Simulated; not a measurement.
# OsO2 (1T sheet): Hubbard U and Hund's J by constrained RPA

How strongly is the local Coulomb interaction screened in OsO2 (1T sheet)?

Main program and level: unnamed code; non-magnetic PBEsol, then constrained RPA, plane waves, PAW.

**1. The structure**

The cell holds 3 atoms: 1 Os and 2 O. Cell: a = 2.736 Å, b = 2.736 Å, c = 28.793 Å, α = 90.0°, β = 90.0°, γ = 120.0°. Vacuum lies along c.

The structure was relaxed with PBEsol. The structure was generated from a model, not taken from a measurement. The runs that relaxed it are not among those shown. The program's search for lower electronic states was switched off, so nothing shows that the state found is the lowest. Spin-orbit coupling is left out unless a step names it. The default PAW set here is soft_2. Its files were made with PBE. The Coulomb interaction is cut off across the vacuum.

**2. PBEsol bands and orbital weights**

This step: DFT, PBEsol, plane waves, PAW.

The input, input.yaml:

```yaml
crystal:
  lattice:
    - [1.93463396, -1.93463396, 0.0]
    - [-1.93463396, 0.0, -1.93463396]
    - [16.6235821, 16.6235821, -16.6235821]
  atoms:
    - { symbol: Os, position: [0.0, 0.0, 0.3211981356] }
    - { symbol: O, position: [0.3333333333, 0.6666666667, 0.3660963598] }
    - { symbol: O, position: [0.6666666667, 0.3333333333, 0.2762999114] }
  periodic: [true, true, false]
kpoints:
  mp_grid: { grid: [12, 12, 1] }
  band_path:
    path:
      - [0.0, 0.0, 0.0]
      - [0.5, 0.0, 0.0]
      - [0.33333333, 0.33333333, 0.0]
      - [0.0, 0.0, 0.0]
    npoints: 10
hamiltonian:
  xc: pbesol
scf:
  occupations: { method: gaussian, width: 0.08 }
  n_extra_bands: 19
  max_iter: 150
  lower_state_search: "off"
output:
  eigenvalues: true
  forces: true
  stress: true
  fatbands: true
  write_density: true
  write_potential: true
  elf: true
  volumetric_format: npy
```

Started as:

```console
> dft run input.yaml --threads 4 --pin off --max-ram 14745MiB --backend cpu --events-out ev --progress --plain --runs-dir out
```

Numbers of over 12 decimals in the logs are rounded to 6 here.

What it wrote:

```text
scf.n_extra_bands = 19 over 14 filled bands (N_el = 28.0): the run solves 33 bands
Engine: dft, aarch64-unknown-linux-gnu
Pseudopotentials: kind: paw
Pseudopotential: Os, paw, valence charge 16, recommended cutoff 420 eV (normal), Os.paw
Pseudopotential: O, paw, valence charge 6, recommended cutoff 420 eV (normal), O.paw
Functional definition: PBEsol
  exchange = pbesol_x
  correlation = pbesol_c
Crystal: 3 atoms, lattice volume = 186.657 Å³
Basis set: ecut = 420 eV, 3655 PW (Γ), exchange–correlation on 40×40×400 points (8 copies of the dense FFT grid, shifted against one another)
Bands: 33, of which v1, the nominal top of the filled ones, is band 14 counted from 1 (13 counted from 0)
Symmetry: 12 space group operations
Space group: P-3m1 (ITA 164), of the structure as read, at distance tolerance 5.7e-5 Å
k-points: 19 of 144
Non-local potential: Os, projectors of the file, l = 0: 3, l = 1: 2, l = 2: 2, l = 3: 1
Non-local potential: O, projectors of the file, l = 0: 2, l = 1: 2, l = 2: 1
PAW form: soft (Blöchl's): semilocal exchange-correlation on the pseudo side does not see the compensation charge
PAW frozen core: Os, regenerated for the run's functional, and the local potential with it (the file was generated under x = pbe(κ = 0.804, μ = 0.219515), c = pbe(β = 0.066725))
PAW frozen core: O, regenerated for the run's functional, and the local potential with it (the file was generated under x = pbe(κ = 0.804, μ = 0.219515), c = pbe(β = 0.066725))
PAW one-centre angular grid: Os, 590 points (default); XC on 64 Gauss nodes
PAW one-centre angular grid: O, 110 points (default); XC on 64 Gauss nodes
Initial density: superposition of atomic densities (neutral atoms: chi_scale 0, normalization atom), corrected by the library's trained network
Initial wavefunctions: pseudopotential atomic-orbital guess
Functional: x = pbesol(κ = 0.804, μ = 0.123457), c = pbesol(β = 0.046)
SCF iter   1: F=—  HF=-12369.509579 eV  |F-HF|=—  |Δ(HF+E_count)|=         —  Δρ=4.74e-3  dr2=2.44e-2  ethr=1.77e-3  ⟨swp⟩=12.3  Hψ=5312  notcnv=0  defer=151
preconditioner: auto → LDOS  [insulator: Δε(μ)=0.176 eV  Ē_g=19.005 eV  σ=0.080 eV  W_gap=0.52  n_scr=18 (ndim 8)  ℏωp=12.2 eV  f_vac=0.808  D(μ)=1.37/eV (n_scr^D=10)  ε∞_Penn≈1.4  β→1.0]
SCF iter   2: F=—  HF=-12369.508528 eV  |F-HF|=—  |Δ(HF+E_count)|=   1.05e-3  Δρ=2.62e-3  dr2=6.98e-3  ethr=8.72e-5  ⟨swp⟩=3.8  Hψ=1591  notcnv=0  defer=254
SCF iter   3: F=—  HF=-12369.505835 eV  |F-HF|=—  |Δ(HF+E_count)|=   2.69e-3  Δρ=2.43e-4  dr2=5.89e-5  ethr=2.49e-5  ⟨swp⟩=3.9  Hψ=956  notcnv=0  defer=254
SCF iter   4: F=—  HF=-12369.505872 eV  |F-HF|=—  |Δ(HF+E_count)|=   3.77e-5  Δρ=6.08e-5  dr2=6.00e-6  ethr=2.10e-7  ⟨swp⟩=4.5  Hψ=1047  notcnv=0  defer=254
iter 5 did not close the SCF: its close was put off for the readings that it lacked (scf_convergence_deferred on its scf_iter line)
SCF iter   5: F=-12369.505872 eV  HF=-12369.505871 eV  |F-HF|=4.31e-7  |Δ(HF+E_count)|=   1.12e-6  Δρ=9.92e-6  dr2=6.77e-8  ethr=2.14e-8  ⟨swp⟩=3.1  Hψ=814  notcnv=0  defer=254
SCF iter   6: F=-12369.505872 eV  HF=-12369.505872 eV  |F-HF|=5.05e-8  |Δ(HF+E_count)|=   4.08e-7  Δρ=2.44e-6  dr2=5.50e-9  ethr=2.42e-10  ⟨swp⟩=35.6  Hψ=10396  notcnv=0
SCF 1 converged in 6 iterations: F = -12369.505872 eV  dr2 = 5.50e-9
  greatest PAW one-centre occupation: 1.000 electrons in one spin orbital (limit 2), on the Os atom at site 0 (counted from 0), in its partial waves of l = 0
NSCF: frozen V_eff on 31 k-points
WARN: The output density's exchange-correlation potential varies sharply where the density is thin. Do not read a vacuum level from v_tot or v_xc, or from such a field of the output density. On a cell that repeats whose density bears no net charge and no dipole along the vacuum's axis use v_es (v_loc + v_h of the components); under efield.dipole_correction with no amplitude use v_es + v_field, which holds any externa [...]
SCF converged after 6 iterations
Free energy (F): -12369.505872 eV
Harris-Foulkes:  -12369.505872 eV  (|F-HF|=5.05e-8)
Internal energy: -12369.501422 eV  (E = F + TS)
E sigma→0 (E₀):  -12369.503647 eV
Entropy (-TS):   -0.004449 eV (-1.483 meV/atom)
Fermi energy:    -7.135302 eV
--- Per-component energies (eV) ---
  E_band       = -810.304346
  E_kinetic    = 909.129902
  E_local      = -68280.554242  (includes V_loc(G=0)·N_el)
  E_nonlocal   = 97.837173
  E_hartree    = 33606.488625
  E_xc         = -409.003488
  E_vxc        = -468.133477  (∫ρ·V_xc dr)
  E_paw        = -9183.123686  (= ΣΔE_a)
  E_vpaw       = -281.561891  (= ΣTr[D̂ρ^β])
  E_aug_tail   = 0.004661  (compensation charges beyond the density's cutoff)
  E_ewald      = 30889.401124
  E_core_change = 0.318509  (= ΣΔE_core)
  E_smearing   = -0.004449  (= −TS)
  E_closure    = -0.000000  (closes the sum)
  Σ components = -12369.505872   (vs F -12369.505872, Δ=0.00e0)
--- Forces (eV/Å), atoms counted from 1 ---
  atom   1  Os     0.00000000     0.00000000     0.00000000
  atom   2  O      0.02663083     0.02663083    -0.02663083
  atom   3  O     -0.02663083    -0.02663083     0.02663083
  max |Σ_I F_I| component: 1.39e-17 eV/Å
--- 2D stress c σ (N/m, compression-positive) ---
       -0.137394       0.068697      -0.068697
        0.068697      -0.137394      -0.068697
       -0.068697      -0.068697      -0.137394
  P = ½ c Tr σ = -0.2061 N/m
--- Band table (eV; the first three rows and the last of 19) ---
  k-point 0: bands = [... 10 lower, -9.5805, -9.5805, -9.1928, -9.1928, -8.3703, -4.3782, -4.3782, -3.0955, ... 15 higher]
  k-point 1: bands = [... 10 lower, -10.4832, -10.1462, -8.9747, -8.6300, -8.1988, -4.5557, -4.3333, -2.6883, ... 15 higher]
  k-point 2: bands = [... 10 lower, -10.7138, -10.3761, -9.1895, -8.0086, -7.8054, -4.7832, -4.1918, -1.7385, ... 15 higher]
  k-point 18: bands = [... 10 lower, -12.6092, -11.4184, -7.4333, -7.4333, -7.2402, -3.3791, -3.3791, 4.2196, ... 15 higher]
  ° read free of the cell's end (the report's vacuum.weakly_bound_levels)
```

It took 5.6 s on 4 threads of Arm Neoverse V1, shared host; peak memory 0.5 GiB.

Reading the cycles: dr2 is the Hartree energy of the density residual (eV), the measure of convergence; HF is the Harris–Foulkes estimate of the energy, which meets the free energy F at convergence.

Electronic bands along the path, in eV, zero at the Fermi level:

```
  point  band 11  band 12  band 13  band 14  band 15  band 16  band 17  band 18
      Γ    -2.45    -2.45    -2.06    -2.06    -1.24     2.76     2.76     4.04
halfway    -3.78    -3.28    -2.47    -0.34    -0.20     2.56     3.17     6.39
      M    -3.70    -3.21    -3.19     0.87     1.59     3.66     4.01     7.23
halfway    -5.06    -3.94    -1.79     0.37     1.04     3.45     4.06     9.16
      K    -5.47    -4.28    -0.30    -0.30    -0.10     3.76     3.76    11.35
halfway    -5.08    -3.22    -1.60    -1.17     0.61     2.87     3.10     6.88
      Γ    -2.45    -2.45    -2.06    -2.06    -1.24     2.76     2.76     4.04
```

Of the projections kept (Os 5d, O 2p), the largest for each band there; the rest of the weight can lie on other orbitals:

```
point    band 11     band 12     band 13     band 14     band 15     band 16     band 17    band 18
    Γ  O 2p 0.99   O 2p 0.99  Os 5d 0.91  Os 5d 0.91   O 2p 0.51   O 2p 0.51   O 2p 0.51  O 2p 0.11
    M  O 2p 0.94  Os 5d 0.56   O 2p 0.98  Os 5d 0.99  Os 5d 0.75  Os 5d 0.54  Os 5d 0.50  O 2p 0.04
    K  O 2p 0.54   O 2p 0.97  Os 5d 0.53  Os 5d 0.53  Os 5d 0.82  Os 5d 0.54  Os 5d 0.54  O 2p 0.16
    Γ  O 2p 0.99   O 2p 0.99  Os 5d 0.91  Os 5d 0.91   O 2p 0.51   O 2p 0.51   O 2p 0.51  O 2p 0.11
```

Valence density in the ca plane at fractional y = 0.333, with atoms of O within 0.2 Å of it. It is the smooth field of the valence electrons, not physical close to the nuclei.

Ten steps, logarithmic in the rise over the least value, from '0' (0.0 e/Å³) to '9' (6.8 e/Å³), each cell a mean:
```
00000000000000000136765554332100000000000000
00000000000000000258985443221000000000000000
00000000000000000269996433211000000000000000
00000000000000000258985443221000000000000000
00000000000000000135655554433100000000000000
00000000000000000012345665554210000000000000
00000000000000000011235776554210000000000000
00000000000000000013445665543210000000000000
```
Columns run along c (16.0 Å, from fractional 0.02 to 0.58 of the cell), rows up along a (2.7 Å). Atoms in or near the plane, at fractional coordinates: O at (0.28, 0.67).

ELF in the ca plane at fractional y = 0.333, with atoms of O within 0.2 Å of it. It is the smooth field of the valence electrons, not physical close to the nuclei.

Ten even steps from '0' (0.00) to '9' (0.86), each cell a mean:
```
00000000000000001579973232222100000000000000
00000000000000013799786222100000000000000000
00000000000000014899566321000000000000000000
00000000000000003799885222100000000000000000
00000000000000001368863232233210000000000000
00000000000000000012323442466520000000000000
00000000000000000000114642577631000000000000
00000000000000000123432442466420000000000000
```
Columns run along c (16.0 Å, from fractional 0.02 to 0.58 of the cell), rows up along a (2.7 Å). Atoms in or near the plane, at fractional coordinates: O at (0.28, 0.67).

**3. Constrained RPA: Os t2g + anion p, bands v8 to c1, 6×6×1 mesh, medium accuracy**

Constrained RPA screens the interaction with every transition except those inside the target bands, which a later many-body model would treat itself.

This step: constrained RPA on PBEsol, plane waves, PAW.

input.yaml, the sections that differ from step 2:

```yaml
kpoints:
  mp_grid: { grid: [12, 12, 1] }
output:
  crpa:
    kmesh: [6, 6, 1]
    target_bands: [v8, c1]
    projections:
      - { species: Os, l: d, shell: 5, orbitals: [dxz, dyz, dxy] }
      - { species: O, l: p, shell: 2 }
  local_orbitals:
    kmesh: [12, 12, 1]
    orbitals:
      - { species: Os, l: d, shell: 5, orbitals: [dxz, dyz, dxy] }
      - { species: O, l: p, shell: 2 }
    window: { bands: [v8, c1] }
    seedname: lo
# crystal, hamiltonian, scf: as in step 2
```

What it wrote:

```text
[...]
Crystal: 3 atoms, lattice volume = 186.657 Å³
Basis set: ecut = 420 eV, 3655 PW (Γ)
Bands: 33, of which v1, the nominal top of the filled ones, is band 14 counted from 1 (13 counted from 0)
Symmetry: 12 space group operations
[...]
k-points: 19 of 144
[...]
SCF iter   1: F=—  HF=-12369.509515 eV  |F-HF|=—  |Δ(HF+E_count)|=         —  Δρ=4.74e-3  dr2=2.44e-2  ethr=1.77e-3  ⟨swp⟩=12.3  Hψ=5312  notcnv=0  defer=151
[...]
SCF iter   6: F=-12369.505937 eV  HF=-12369.505937 eV  |F-HF|=2.29e-9  |Δ(HF+E_count)|=   2.26e-7  Δρ=2.38e-6  dr2=5.26e-9  ethr=2.40e-10  ⟨swp⟩=23.1  Hψ=7400  notcnv=0
SCF 1 converged in 6 iterations: F = -12369.505937 eV  dr2 = 5.26e-9
[...]
NSCF: frozen V_eff on 22 k-points
[...]
cRPA screening: q 1/36
cRPA screening: q 2/36
cRPA screening: q 6/36 (q-point 3)
cRPA screening: q 10/36 (q-point 4)
cRPA screening: q 12/36 (q-point 8)
cRPA screening: q 14/36 (q-point 9)
cRPA screening: q 18/36 (q-point 10)
cRPA screening: q 22/36 (q-point 11)
cRPA screening: q 26/36 (q-point 12)
cRPA screening: q 28/36 (q-point 15)
cRPA screening: q 30/36 (q-point 16)
cRPA screening: q 34/36 (q-point 17)
cRPA screening: q 36/36 (q-point 22)
SCF converged after 6 iterations
Free energy (F): -12369.505937 eV
[...]
Internal energy: -12369.501488 eV  (E = F + TS)
E sigma→0 (E₀):  -12369.503712 eV
Entropy (-TS):   -0.004450 eV (-1.483 meV/atom)
Fermi energy:    -7.135204 eV
[...]
--- Band table (eV; the first three rows and the last of 19) ---
  k-point 0: bands = [... 10 lower, -9.5804, -9.5804, -9.1927, -9.1927, -8.3702, -4.3781, -4.3781, -3.0952, ... 15 higher]
  k-point 1: bands = [... 10 lower, -10.4831, -10.1461, -8.9746, -8.6299, -8.1987, -4.5556, -4.3332, -2.6880, ... 15 higher]
  k-point 2: bands = [... 10 lower, -10.7137, -10.3760, -9.1894, -8.0085, -7.8053, -4.7831, -4.1917, -1.7382, ... 15 higher]
  k-point 18: bands = [... 10 lower, -12.6092, -11.4183, -7.4332, -7.4332, -7.2401, -3.3790, -3.3790, 4.2197, ... 15 higher]
  the weakly bound empty levels are not read free of the cell's end (no_gap_told)
--- cRPA (band scheme, projected local orbitals): target bands 7..15 (1-based), 9 Wannier function(s), 6×6×1 mesh, 30 bands' worth read of 35 solved, ecut_chi 136.0 eV, v(q+G=0) probe_charge, pair densities all_electron ---
  χ-basis size per q: N_G = 654..709
  window electrons = 16.0000, filled by tetrahedron_uncorrected; constrained ε̄⁻¹(q = 0, 0) head = 0.692356; min gauge Gram eig = 0.4845
  Kanamori averages over each shell's own Wannier functions (sites counted from 0, functions from 1):
  Each shell's averages of U are screened by what lies outside the whole window alone: parameters of one model of all the shells.
    Site 0, 5D, 3 of 5 d orbitals (Wannier functions 1, 2, 3; wannier90's mr 2, 3, 5):
      screened: U = 5.3740 eV, U' = 4.3966 eV, J = 0.4683 eV
      screened, to within: U = 1.0e-2 eV, U' = 1.0e-2 eV, J = 6.8e-4 eV
      bare: V = 14.9975 eV, V' = 13.6785 eV, J = 0.6461 eV
    Site 1, 2P, 3 of 3 p orbitals (Wannier functions 4, 5, 6; wannier90's mr 1, 2, 3):
      screened: U = 5.8787 eV, U' = 4.5079 eV, J = 0.5972 eV
      screened, to within: U = 2.0e-2 eV, U' = 2.0e-2 eV, J = 8.7e-4 eV
      bare: V = 17.4851 eV, V' = 15.5519 eV, J = 0.8469 eV
    Site 2, 2P, 3 of 3 p orbitals (Wannier functions 7, 8, 9; wannier90's mr 1, 2, 3):
      screened: U = 5.8787 eV, U' = 4.5079 eV, J = 0.5972 eV
      screened, to within: U = 2.0e-2 eV, U' = 2.0e-2 eV, J = 8.7e-4 eV
      bare: V = 17.4851 eV, V' = 15.5519 eV, J = 0.8469 eV
  Hermiticity witness max|P − P†| over intra, direct and exchange elements: 1.60e-14 eV (screened), 8.20e-17 eV (bare)
  Reality witness max|Im| over intra, direct and exchange elements: 3.26e-12 eV (screened), 8.20e-12 eV (bare)
```

Run time: 2.6 min. Hardware: 4 threads; peak memory 1.4 GiB.

Numbers from this step:

```yaml
u: 5.374 eV
u_prime_inter_orbital: 4.397 eV
j: 0.4683 eV
bare_v: 15.00 eV
bare_j: 0.6461 eV
stated_bound_on_u: 0.009934 eV
u_over_bare_v: 0.3583
electrons_in_the_window: 16.00
head_of_the_constrained_inverse_dielectric_matrix: 0.6924
least_eigenvalue_of_the_projection_s_overlap: 0.4845
target_functions: 9
bands_in_the_sums: 30
r_m_s_miss_of_the_model_bands: 4.50e-4 eV
width_of_the_target_bands: 10.76 eV
weight_of_the_projected_orbitals_in_the_window: 0.9492
```

On the Os t2g shell, screening brings the on-site interaction from 15.0 eV down to U = 5.37 eV.

Kanamori averages over each shell's functions. Crpa shells, by row:

```
site  element  shell  orbitals  U (eV)  U' (eV)  J (eV)  bare V (eV)  bare V' (eV)  bare J (eV)  bound on U (eV)
   1       Os     5D         3   5.374    4.397  0.4683           15         13.68       0.6461         0.009934
   2        O     2P         3   5.879    4.508  0.5972        17.49         15.55       0.8469          0.01903
   3        O     2P         3   5.879    4.508  0.5972        17.49         15.55       0.8469          0.01903
```

Projected local orbitals of the target window. The electronic bands at the labelled points (eV, zero at the Fermi level; # counts the bands kept):

```
  point     #5     #6     #7     #8     #9
      Γ  -2.45  -2.45  -2.06  -2.06  -1.24
halfway  -3.78  -3.28  -2.47  -0.34  -0.20
      M  -3.70  -3.21  -3.19   0.87   1.59
halfway  -5.06  -3.94  -1.79   0.37   1.04
      K  -5.47  -4.28  -0.30  -0.30  -0.10
halfway  -5.08  -3.22  -1.60  -1.17   0.61
      Γ  -2.45  -2.45  -2.06  -2.06  -1.24
```

The same for Kohn-Sham, solved directly:

```
point     #5     #6     #7     #8     #9
    Γ  -2.45  -2.45  -2.06  -2.06  -1.24
    M  -3.70  -3.21  -3.19   0.87   1.59
    K  -5.47  -4.28  -0.30  -0.30  -0.10
    Γ  -2.45  -2.45  -2.06  -2.06  -1.24
```

The first set of electronic bands as a text plot (rows in eV, shown from -8.0 to 1.6 only):

```
    1.4 |                 *********            ***
    1.0 |               **  ***    **        **   **
    0.6 |             ******   ****  *     **       **
    0.2 |           ****           ******             ***
   -0.2 |         ****                *****
   -0.6 |     ****                      *  ****          **
   -1.0 | ******                      **     *********     *****
   -1.4 |*  **                      **            ***********   *
   -1.8 | ******                   *                  **********
   -2.2 |*      **              ***                             *
   -2.6 |***      ****         *                                *
   -3.0 | ****  **    *********                       *****  ***
   -3.4 |   ****  *************                   ****     **
   -3.8 |*****  ********************           ***         ******
   -4.2 |                       **  ***********          **
   -4.6 |     **                  *                   *****
   -5.0 |                          ***            *******
   -5.4 |       **      ****   ****** ************  **
   -5.8 |         ******    ***      ****  *********
   -6.2 |   *******************     ****   **     **  *******
   -6.6 |***      ****         *****    ***         **       ****
   -7.0 |   ******    *********    ***              **     **
   -7.4 |                             *********************
   -7.8 |       ****                 ***     **          **
         Γ                   M           K                      Γ
```

Onsite levels, by row:

```
orbital  level less Fermi level (eV)
Os1 dxz                        -2.83
Os1 dyz                        -2.83
Os1 dxy                        -2.83
  O2 pz                       -4.673
  O2 px                       -4.673
  O2 py                       -4.673
  O3 pz                       -4.673
  O3 px                       -4.673
  O3 py                       -4.673
```

Largest distinct elements between sites. Hoppings, by row:

```
   from       to     cell  distance (Å)   t (eV)
Os1 dxz    O3 px  -1 -1 0         2.041    -1.36
  O2 px    O3 px   -1 1 0         4.082    1.154
Os1 dyz  Os1 dyz    1 1 0         2.736   -1.147
Os1 dxy  Os1 dyz    0 1 0         2.736   0.4211
Os1 dxy  Os1 dxy    1 1 0         2.736   0.3064
  O3 px    O2 pz    1 0 0          3.03   0.2444
  O2 py    O2 py    1 1 0         2.736   0.1814
  O3 pz    O2 pz  -1 -1 0         4.082  -0.1562
  O2 py    O2 pz  -1 -1 0         2.736   0.1498
  O3 px  Os1 dxz    1 2 0         4.375   0.1435
Os1 dxy  Os1 dxy    2 0 0         5.472   0.1165
  O2 px    O3 px   -1 0 0          3.03   0.1092
```

(Continued in part 2 of 2.)

[Paths, hosts, dates, memory and timing lines, banners, echoed tables and standing remarks are left out of the program output.]

[Logs are printed without paths, hosts, clocks, repeated set-up lines and the standing remarks that a program may print on its own settings, such as how far it seeks lower states.]

[Runs of the session that timed out or met a known fault of the program may be left out.]

[Hosts, paths, dates, database ids (printed as entryN), source tags and the programs' standing remarks are cut or masked in the printed files.]
